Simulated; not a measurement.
# Y/SnS2/Y: the effect of an inserted layer, part 2 of 3

What does a monolayer at the interface do to tunnelling in Y/SnS2/Y? Both electrodes are Y hcp(0001); the barrier is SnS2 1T layers (two layers in the relaxed core). In the first transport cell, after relaxation, the nearest pair of electrode and barrier is Y–S at 2.57 Å, along the normal, at the lower face and Y–S at 2.57 Å, along the normal, at the upper one. Added layers are forced onto the same net, whatever their own spacing. All share a net of side 3.68 Å, which strains the lower electrode by +0.5 % and the barrier by +0.0 %, against typed lattice constants near PBE's. The first steps treat the bulk electrodes alone.

PBE+D3(BJ) DFT, plane waves, PAW files (the session's first sound run).

So far, transmission at the Fermi level (a spin, zone mean): step 4 (T(E) of the junction, inserted clean, atomic planes in the barrier 6) 0.267; step 5 (conductance on a fine mesh, inserted clean, atomic planes in the barrier 6) 0.297.

## Step 6: Relaxing the interfaces, 15 atoms, inserted 1 monolayer of Ag at the left face

This step: PBE+D3(BJ) DFT, plane waves, PAW files.

System of this step: Y/1 monolayer of Ag/SnS2/Y. The cell holds 15 atoms: 8 Y, 1 Ag, 4 S and 2 Sn. Cell: a = 3.680 Å, b = 3.680 Å, c = 50.259 Å, α = 90.0°, β = 90.0°, γ = 120.0°. Vacuum lies along c.

The new interface needs a relaxation of its own, since bond lengths at the faces set the dipole and the overlap. A short slab in vacuum serves: only the barrier and the layers next to it are taken over, and later cells can add or drop layers in the barrier's middle. The dipole correction removes the field that unlike faces would set up across the vacuum. Dispersion is added because the sheets are held by van der Waals forces.

File input.yaml:

```yaml
crystal:
  lattice:
    - [3.68, 0.0, 0.0]
    - [-1.84, 3.1869734859, 0.0]
    - [0.0, 0.0, 50.2593395699]
  atoms:
    - { symbol: "Y", position: [0.33333333, 0.66666667, 0.1591743956] }
    - { symbol: "Y", position: [0.0, 0.0, 0.2153660559] }
    - { symbol: "Y", position: [0.33333333, 0.66666667, 0.2715577163] }
    - { symbol: "Y", position: [0.0, 0.0, 0.3277493766] }
    - { symbol: Ag, position: [0.33333333, 0.66666667, 0.3805635434] }
    - { symbol: S, position: [0.33333333, 0.66666667, 0.4382642618] }
    - { symbol: Sn, position: [0.0, 0.0, 0.467711525] }
    - { symbol: S, position: [0.66666667, 0.33333333, 0.4971587882] }
    - { symbol: S, position: [0.33333333, 0.66666667, 0.5556553786] }
    - { symbol: Sn, position: [0.0, 0.0, 0.5851026418] }
    - { symbol: S, position: [0.66666667, 0.33333333, 0.614549905] }
    - { symbol: "Y", position: [0.66666667, 0.33333333, 0.6722506234] }
    - { symbol: "Y", position: [0.0, 0.0, 0.7284422837] }
    - { symbol: "Y", position: [0.66666667, 0.33333333, 0.7846339441] }
    - { symbol: "Y", position: [0.0, 0.0, 0.8408256044] }
kpoints:
  mp_grid: { grid: [8, 8, 1] }
scf:
  occupations: { method: fermi_dirac, width: 0.1 }
  max_iter: 150
hamiltonian:
  xc: pbe
  dispersion: d3bj
efield:
  axis: 3
  dipole_correction: true
relax:
  f_tol: 0.04
  max_steps: 60
output:
  forces: true
```

On the command line:

```sh
dft run input.yaml --threads 4 --pin off --max-ram 10240MiB --backend cpu --events-out ev --progress --plain --runs-dir out
```

Elapsed: 85 s, on 4 threads of Arm Neoverse V2, shared host; peak memory 1.6 GiB; 5.6 min of CPU time.

This run has no spin polarisation although its electron count is odd.

Step by step:

| step | energy less that of the first step (eV) | largest force component (eV/Å) |
| --- | --- | --- |
| 1 | 0.0000 | 1.6071 |
| 2 | -0.4239 | 0.5470 |
| 3 | -0.5235 | 0.8424 |
| 4 | -0.6186 | 0.2212 |
| 5 | -0.6457 | 0.1147 |
| 6 | -0.6547 | 0.1152 |
| 7 | -0.6559 | 0.0145 |
| 8 | -0.6559 | 0.0145 |

Forces are held to the 6 operations that the run works with; a distortion that breaks them can't arise in this run.

The atoms that moved most (Å):

| atom | dx | dy | dz | length |
| --- | --- | --- | --- | --- |
| Y1 | 0.000 | 0.000 | 0.769 | 0.769 |
| Y4 | 0.000 | 0.000 | 0.689 | 0.689 |
| Y2 | 0.000 | 0.000 | 0.678 | 0.678 |
| Y3 | 0.000 | 0.000 | 0.638 | 0.638 |
| Y15 | 0.000 | 0.000 | -0.557 | 0.557 |
| Y14 | 0.000 | 0.000 | -0.460 | 0.460 |
| Y13 | 0.000 | 0.000 | -0.433 | 0.433 |
| Y12 | 0.000 | 0.000 | -0.418 | 0.418 |

The relaxed structure:

```xyz
15
Lattice="3.6800 0.0000 0.0000 -1.8400 3.1870 0.0000 0.0000 0.0000 50.2593" Properties=species:S:1:pos:R:3
Y     0.0000    2.1246    8.7691
Y     0.0000    0.0000   11.5026
Y     0.0000    2.1246   14.2860
Y     0.0000    0.0000   17.1617
Ag    0.0000    2.1246   19.3180
S     0.0000    2.1246   21.8304
Sn    0.0000    0.0000   23.3691
S     1.8400    1.0623   24.8307
S     0.0000    2.1246   27.6774
Sn    0.0000    0.0000   29.1410
S     1.8400    1.0623   30.7950
Y     1.8400    1.0623   33.3686
Y     0.0000    0.0000   36.1776
Y     1.8400    1.0623   38.9753
Y     0.0000    0.0000   41.7028
```

Numbers from this step:

```yaml
free_energy: -54042.6524 eV
fermi_energy: 5.604 eV
```

The largest force component on a free atom ends at 0.015 eV/Å. At one or more of this run's solves the program warned of density in the dipole ramp over its bound, where dipole, forces and levels can be off.

## Step 7: Transmission over a wide range of energy, inserted 1 monolayer of Ag at the left face, gap between the electrodes 16.21 Å

This step: PBE DFT, plane waves, PAW files; ballistic transmission by layer matching between semi-infinite leads.

System of this step: Y/1 monolayer of Ag/SnS2/Y. The cell holds 29 atoms: 22 Y, 1 Ag, 4 S and 2 Sn. Its edges and angles: a = 3.680 Å, b = 3.680 Å, c = 85.895 Å, α = 90.0°, β = 90.0°, γ = 120.0°. Regions: left electrode, 11 atoms (11 Y); barrier, 7 atoms (1 Ag, 4 S and 2 Sn); right electrode, 11 atoms (11 Y). Vacuum lies along c.

A wide window again for the changed junction, to set beside the clean one.

File input.yaml:

```yaml
crystal:
  lattice:
    - [3.68, 0.0, 0.0]
    - [-1.84, 3.1869734859, 0.0]
    - [0.0, 0.0, 85.8951436126]
  atoms:
    - { symbol: "Y", position: [0.0, 0.0, 0.0814947121] }
    - { symbol: "Y", position: [0.33333333, 0.66666667, 0.1138361517] }
    - { symbol: "Y", position: [0.0, 0.0, 0.1461775914] }
    - { symbol: "Y", position: [0.33333333, 0.66666667, 0.178519031] }
    - { symbol: "Y", position: [0.0, 0.0, 0.2108604707] }
    - { symbol: "Y", position: [0.33333333, 0.66666667, 0.2432019103] }
    - { symbol: "Y", position: [0.0, 0.0, 0.2755433499] }
    - { symbol: "Y", position: [0.33333333, 0.66666667, 0.3078847896] }
    - { symbol: "Y", position: [0.0, 0.0, 0.3402262292] }
    - { symbol: "Y", position: [0.33333333, 0.66666667, 0.3725676689] }
    - { symbol: "Y", position: [0.0, 0.0, 0.4060473459] }
    - { symbol: Ag, position: [0.33333333, 0.66666667, 0.4311512335] }
    - { symbol: S, position: [0.33333333, 0.66666667, 0.4604009882] }
    - { symbol: Sn, position: [0.0, 0.0, 0.4783147988] }
    - { symbol: S, position: [0.66666667, 0.33333333, 0.4953309464] }
    - { symbol: S, position: [0.33333333, 0.66666667, 0.5284724168] }
    - { symbol: Sn, position: [0.0, 0.0, 0.5455117812] }
    - { symbol: S, position: [0.66666667, 0.33333333, 0.5647676904] }
    - { symbol: "Y", position: [0.66666667, 0.33333333, 0.5947297311] }
    - { symbol: "Y", position: [0.0, 0.0, 0.6274323311] }
    - { symbol: "Y", position: [0.66666667, 0.33333333, 0.6597737708] }
    - { symbol: "Y", position: [0.0, 0.0, 0.6921152104] }
    - { symbol: "Y", position: [0.66666667, 0.33333333, 0.7244566501] }
    - { symbol: "Y", position: [0.0, 0.0, 0.7567980897] }
    - { symbol: "Y", position: [0.66666667, 0.33333333, 0.7891395293] }
    - { symbol: "Y", position: [0.0, 0.0, 0.821480969] }
    - { symbol: "Y", position: [0.66666667, 0.33333333, 0.8538224086] }
    - { symbol: "Y", position: [0.0, 0.0, 0.8861638483] }
    - { symbol: "Y", position: [0.66666667, 0.33333333, 0.9185052879] }
kpoints:
  mp_grid: { grid: [8, 8, 1] }
scf:
  occupations: { method: fermi_dirac, width: 0.1 }
  max_iter: 150
hamiltonian:
  xc: pbe
output:
  transmission:
    kmesh: [12, 12]
    e_range: [-2, 3]
    de: 0.1
    leads: [[4, 6], [23, 25]]
  dos: { projected: true, e_range: [-6, 5], de: 0.05 }
  write_potential: true
  write_density: true
  volumetric_format: npy
  elf: true
```

Wall time 3.4 min (4 threads); peak memory 4.5 GiB; 12 min of CPU time.

This step gave:

```yaml
free_energy: -107919.5949 eV
fermi_energy: 7.665 eV
transmission_at_the_fermi_level_a_spin_zone_mean: 0.06002
channels_of_the_lower_lead: 1.542
channels_of_the_upper_lead: 1.542
potential_step_in_the_lower_lead: 10.3 meV
potential_step_in_the_upper_lead: 10.4 meV
```

One spin. The transmission, zone mean by energy, zero at the Fermi level:

energy (eV), transmission, zone mean and a bar:
```
    -2.00      0.113 ###########################
    -1.90      0.124 ##############################
    -1.80      0.037 #########
    -1.70      0.005 #
    -1.50      0.003 #
    -1.30      0.002 
    -1.10      0.002 
    -1.00      0.001 
    -0.80      0.001 
    -0.60      0.073 ##################
    -0.40      0.025 ######
    -0.30      0.031 #######
    -0.20      0.100 ########################
    -0.10      0.068 ################
     0.00      0.060 ##############
     0.10      0.072 #################
     0.20      0.068 ################
     0.40      0.010 ##
     0.60      0.007 ##
     0.80      0.033 ########
     0.90      0.053 #############
     1.10      0.032 ########
     1.30      0.013 ###
     1.40      0.009 ##
     1.60      0.028 #######
     1.80      0.025 ######
     2.00      0.013 ###
     2.10      0.010 ##
     2.30      0.002 
     2.50      0.004 #
     2.70      0.003 #
     2.80      0.003 #
     3.00      0.009 ##
```

One spin. Table of open channels, zone mean, lower lead = upper lead by energy, zero at the Fermi level:

| energy (eV) | open channels, zone mean, lower lead = upper lead |
| --- | --- |
| -2.00 | 0.632 |
| -1.80 | 0.674 |
| -1.50 | 0.812 |
| -1.30 | 0.771 |
| -1.00 | 0.625 |
| -0.80 | 0.417 |
| -0.60 | 0.396 |
| -0.30 | 1.02 |
| -0.10 | 1.38 |
| 0.00 | 1.54 |
| 0.10 | 1.67 |
| 0.40 | 0.5 |
| 0.60 | 0.486 |
| 0.90 | 0.75 |
| 1.10 | 0.708 |
| 1.30 | 1.38 |
| 1.60 | 1.28 |
| 1.80 | 1.15 |
| 2.00 | 1.10 |
| 2.30 | 1.04 |
| 2.50 | 1.05 |
| 2.80 | 1.09 |
| 3.00 | 1.01 |

Transmission over k1 and k2. At 0.0000 eV from the Fermi level; zeros and values more than six decades under the largest are shown at that floor.

log10 of the mean of each cell; the least values stand at a floor. Values, 12 rows by 12 columns:
```
-1.6 -0.6 -0.5 -2.2 -2.2 -0.5 -0.6 -1.6 -3.1 -2.0 -2.0 -3.1
-1.0 -0.5 -0.8 -2.0 -5.0 -2.0 -0.8 -0.5 -1.0 -2.0 -6.5 -2.0
-1.1 -2.2 -2.0 -2.2 -3.5 -3.5 -2.2 -2.0 -2.2 -1.1 -2.0 -2.0
-1.0 -2.2 -5.0 -3.5 -6.5 -6.5 -6.5 -3.5 -5.0 -2.2 -1.0 -3.1
-1.6 -0.5 -2.0 -3.5 -6.5 -6.5 -6.5 -6.5 -3.5 -2.0 -0.5 -1.6
-1.8 -0.6 -0.8 -2.2 -6.5 -6.5 -6.5 -6.5 -6.5 -2.2 -0.8 -0.6
-1.6 -1.6 -0.5 -2.0 -3.5 -6.5 -6.5 -6.5 -6.5 -3.5 -2.0 -0.5
-1.0 -3.1 -1.0 -2.2 -5.0 -3.5 -6.5 -6.5 -6.5 -3.5 -5.0 -2.2
-1.1 -2.0 -2.0 -1.1 -2.2 -2.0 -2.2 -3.5 -3.5 -2.2 -2.0 -2.2
-1.0 -2.0 -6.5 -2.0 -1.0 -0.5 -0.8 -2.0 -5.0 -2.0 -0.8 -0.5
-1.6 -3.1 -2.0 -2.0 -3.1 -1.6 -0.6 -0.5 -2.2 -2.2 -0.5 -0.6
-1.8 -1.6 -1.0 -1.1 -1.0 -1.6 -1.8 -1.6 -1.0 -1.1 -1.0 -1.6
```
Columns: k1 (b1) from -0.5 to 0.417; rows upwards: k2 (b2) from -0.5 to 0.417.

Open channels of the lower lead over k1 and k2. At 0.0000 eV from the Fermi level.

Ten even steps from '_' (0.00) to '@' (2.00):
```
@@@@@@@@@@@@@@@@@@@@@@@@
@@@@++++++++++@@@@@@__@@
@@@@++@@@@@@@@++@@@@@@@@
@@@@++@@______@@++@@@@@@
@@@@++@@________@@++@@@@
@@@@++@@__________@@++@@
@@@@@@++@@________@@++@@
@@@@@@@@++@@______@@++@@
@@@@@@@@@@++@@@@@@@@++@@
@@@@__@@@@@@++++++++++@@
@@@@@@@@@@@@@@@@@@@@@@@@
@@@@@@@@@@@@@@@@@@@@@@@@
```
Columns: k1 (b1) from -0.5 to 0.417; rows upwards: k2 (b2) from -0.5 to 0.417.

Projected DOS an atom over height of the atomic layer and energy from the Fermi level. Layers: Y Y Y Y Y Y Y Y Y Y Y Ag S Sn S S Sn S Y Y Y Y Y Y Y Y Y Y Y; projections on atoms miss part of the total, and the computed bands can run out at the top of the range; a column is the mean of 2 neighbouring layers, the last of those left over.

Ten even steps from '_' (0.0 states/eV) to '@' (7.4 states/eV), each cell a mean:
```
::::::::::..______::::::::::--
::::::::::..______::::::::::--
::::....::..______........::::
__........________..........__
..........________............
..........________............
..........________............
..........____..____........__
____________....______________
____________..::..____________
______________..______________
______________..______________
______________..______________
______________..______________
__________--__....____________
__________==__....____________
__________@@__....____________
__________..__________________
__________..__________________
______________________________
______________________________
______________________________
```
Columns: height of the atomic layer (Å) from 8.39 to 78.9 (not evenly spaced); rows upwards: energy from the Fermi level (eV) from -6 to 0.35.

Valence density in the ca plane at fractional y = 0.667, with atoms of Y and Ag and S within 0.2 Å of it. It is the smooth field of the valence electrons, not physical close to the nuclei.

Values in units of 1e-1 e/Å³, 6 rows by 16 columns, each cell a mean:
```
4.2 2.2 0.4 0.9 2.1 3.4 3.7 2.3 1.2 3.2 1.2 1.8 3.0 1.1 2.3 2.5
3.6 1.9 0.5 1.4 2.3 2.9 3.2 2.0 1.1 2.7 1.2 1.5 2.4 1.1 2.0 2.2
1.3 0.7 1.2 6.6 4.9 1.4 1.2 0.9 0.6 1.2 1.0 1.0 1.1 0.9 1.0 1.1
0.4 0.3 2.7 8.2 7.4 1.0 0.4 0.4 0.5 0.8 0.9 0.8 0.8 0.9 0.8 0.8
0.6 0.4 2.3 9.1 7.1 1.1 0.5 0.4 0.5 0.9 0.9 0.8 0.9 0.9 0.9 0.9
1.9 1.0 0.8 4.3 3.7 1.8 1.7 1.1 0.7 1.4 1.0 1.1 1.4 1.0 1.2 1.2
```
Columns run along c (16.0 Å, from fractional 0.49 to 0.67 of the cell), rows up along a (3.7 Å). Atoms in or near the plane, at fractional coordinates: S at (0.53, 0.33).

ELF in the ca plane at fractional y = 0.667, with atoms of Y and Ag and S within 0.2 Å of it. It is the smooth field of the valence electrons, not physical close to the nuclei.

Ten even steps from '0' (0.02) to '9' (0.88), each cell a mean:
```
57886200122222224788751013211211132112112211
68887300001122234788851023311111233111113321
57876200234332224677751012211211122112112211
35553004788753222455531001112431111124311111
12210027999985211122211111235653111356531123
00000059963786200000001124567876433578753346
00000069940486200000001235678886434688864347
00000059975786200000000123467775323578753235
12220027999975211122211011234653111246521113
45653003678753223466531001112331111123211111
```
Columns run along c (16.0 Å, from fractional 0.49 to 0.67 of the cell), rows up along a (3.7 Å). Atoms in or near the plane, at fractional coordinates: S at (0.53, 0.33).

Electrostatic potential energy in the ca plane at fractional y = 0.667, with atoms of Y and Ag and S within 0.2 Å of it. With pseudopotentials it is smooth inside the atoms' cores, unlike the true potential.

Ten even steps from '0' (-32 eV) to '9' (12 eV), each cell a mean:
```
89999876678999999999998767788899999999876788
99999876678999999999998766788899999999876678
88999877788999999999998777888899999999877788
67899888889887789998888888899999999888888889
14789998999743368974347889999999998533689999
00589999998510037850004899999999996110389999
00489999998400026840202799999999994021179999
01589999998510137851004899999999996100489999
24789988899753468985457888999999998645788999
77899887889988899999888888889999999988888889
```
Columns run along c (16.0 Å, from fractional 0.38 to 0.56 of the cell; values clipped at the 3rd and 97th percentile), rows up along a (3.7 Å). Atoms in or near the plane, at fractional coordinates: Ag at (0.43, 0.33), S at (0.46, 0.33), S at (0.53, 0.33).

At the Fermi level the transmission is 0.060, as a zone mean for one spin on this coarse mesh. In the worse lead the potential repeats within 10 meV, which the program lets pass.

## Step 8: Conductance, inserted 1 monolayer of Ag at the left face, gap between the electrodes 16.21 Å

The conductance of the changed junction, on the mesh and energies of the first conductance run.

Changes to input.yaml since step 7:

```diff
@@ -44,10 +44,5 @@
   transmission:
-    kmesh: [12, 12]
-    e_range: [-2, 3]
-    de: 0.1
+    kmesh: [30, 30]
+    e_range: [-0.26, 0.27]
+    de: 0.0375
     leads: [[4, 6], [23, 25]]
-  dos: { projected: true, e_range: [-6, 5], de: 0.05 }
-  write_potential: true
-  write_density: true
-  volumetric_format: npy
-  elf: true
```

It took 9.4 min on 4 threads; peak memory 4.1 GiB.

Numbers from this step:

```yaml
transmission_at_the_fermi_level_a_spin_zone_mean: 0.07437
channels_of_the_lower_lead: 1.513
channels_of_the_upper_lead: 1.513
ballistic_conductance_of_the_upper_lead: 9.88e14 S/m²
junction_conductance: 5.00e13 S/m²
error_estimates_by_source_in_the_log_s_order: 0.4, 0.1, 15.3, 17.3, 0.9 %
resistance_area_product_beyond_the_leads: 0.01898 Ω um²
```

One spin. The transmission, zone mean by energy, zero at the Fermi level:

| energy (eV) | transmission, zone mean |
| --- | --- |
| -0.260 | 0.0620 |
| -0.223 | 0.0864 |
| -0.185 | 0.0810 |
| -0.147 | 0.0772 |
| -0.110 | 0.0859 |
| -0.072 | 0.0876 |
| -0.035 | 0.0810 |
| 0.003 | 0.0744 |
| 0.040 | 0.0690 |
| 0.077 | 0.0672 |
| 0.115 | 0.0713 |
| 0.152 | 0.0726 |
| 0.190 | 0.0677 |
| 0.228 | 0.0475 |
| 0.265 | 0.0270 |

One spin. The open channels, zone mean by energy, zero at the Fermi level:

| energy (eV) | lower lead | upper lead |
| --- | --- | --- |
| -0.260 | 1.11 | 1.11 |
| -0.223 | 1.23 | 1.23 |
| -0.185 | 1.28 | 1.26 |
| -0.147 | 1.29 | 1.29 |
| -0.110 | 1.35 | 1.35 |
| -0.072 | 1.43 | 1.43 |
| -0.035 | 1.45 | 1.45 |
| 0.003 | 1.51 | 1.51 |
| 0.040 | 1.5 | 1.5 |
| 0.077 | 1.55 | 1.55 |
| 0.115 | 1.57 | 1.57 |
| 0.152 | 1.57 | 1.56 |
| 0.190 | 1.51 | 1.49 |
| 0.228 | 1.29 | 1.29 |
| 0.265 | 0.827 | 0.827 |

Transmission over k1 and k2. At 0.0025 eV from the Fermi level; zeros and values more than six decades under the largest are shown at that floor.

log10 of the mean of each cell; the least values stand at a floor. Values, 12 rows by 16 columns:
```
-1.4 -0.7 -0.4 -1.0 -1.9 -1.4 -0.8 -0.5 -0.9 -1.5 -2.4 -1.7 -1.4 -1.6 -2.4 -2.3
-1.0 -0.3 -0.2 -0.9 -2.1 -2.9 -1.5 -0.6 -0.3 -0.5 -1.1 -1.7 -2.4 -3.1 -2.4 -1.9
-1.1 -1.3 -1.3 -1.5 -2.1 -3.4 -3.4 -2.1 -1.4 -1.2 -1.3 -1.2 -1.3 -1.9 -2.4 -1.3
-1.1 -2.0 -2.9 -2.9 -3.1 -4.4 -6.0 -4.2 -3.1 -2.9 -3.0 -2.5 -1.4 -1.2 -2.3 -1.7
-1.0 -0.7 -1.4 -2.7 -3.9 -6.0 -6.0 -6.0 -6.0 -6.0 -4.0 -2.8 -1.5 -0.7 -1.0 -2.2
-1.4 -0.4 -0.4 -1.4 -2.6 -6.0 -6.0 -6.0 -6.0 -6.0 -6.0 -2.9 -1.5 -0.5 -0.3 -1.3
-1.7 -1.1 -0.3 -0.9 -2.0 -3.5 -6.0 -6.0 -6.0 -6.0 -6.0 -4.2 -2.4 -1.2 -0.4 -0.6
-1.5 -2.3 -1.1 -1.0 -2.2 -3.6 -3.9 -6.0 -6.0 -6.0 -6.0 -6.0 -3.7 -2.9 -1.6 -0.9
-1.1 -1.9 -2.0 -1.1 -1.5 -2.2 -2.3 -2.1 -2.6 -3.6 -4.2 -3.1 -2.3 -2.2 -2.3 -1.8
-1.1 -1.8 -3.1 -2.1 -1.3 -1.1 -0.9 -0.7 -1.2 -2.0 -3.3 -2.8 -1.6 -1.0 -0.7 -0.9
-1.7 -2.4 -2.4 -2.3 -2.1 -2.3 -1.2 -0.4 -0.2 -0.6 -1.5 -2.5 -1.5 -0.4 -0.2 -0.6
-1.8 -1.9 -1.5 -1.1 -1.2 -1.3 -1.8 -1.6 -1.2 -0.8 -1.0 -1.2 -1.2 -0.8 -0.9 -1.3
```
Columns: k1 (b1) from -0.5 to 0.467; rows upwards: k2 (b2) from -0.5 to 0.467.

G = 5.0e13 S/m² (1/G = 0.0200 Ω µm²), 0.26 times the clean junction. The largest error estimate is 17 %, from the leads' potential steps. In the worse lead the potential repeats within 10 meV, which the program lets pass, though it still puts 17 % of error on the junction's conductance through them.

[end of part 2 of 3]

[Logs are printed without paths, hosts, clocks, repeated set-up lines and the standing remarks that a program may print on its own settings, such as how far it seeks lower states.]

[Hosts, paths, dates, database ids (printed as entryN), source tags and the programs' standing remarks are cut or masked in the printed files.]
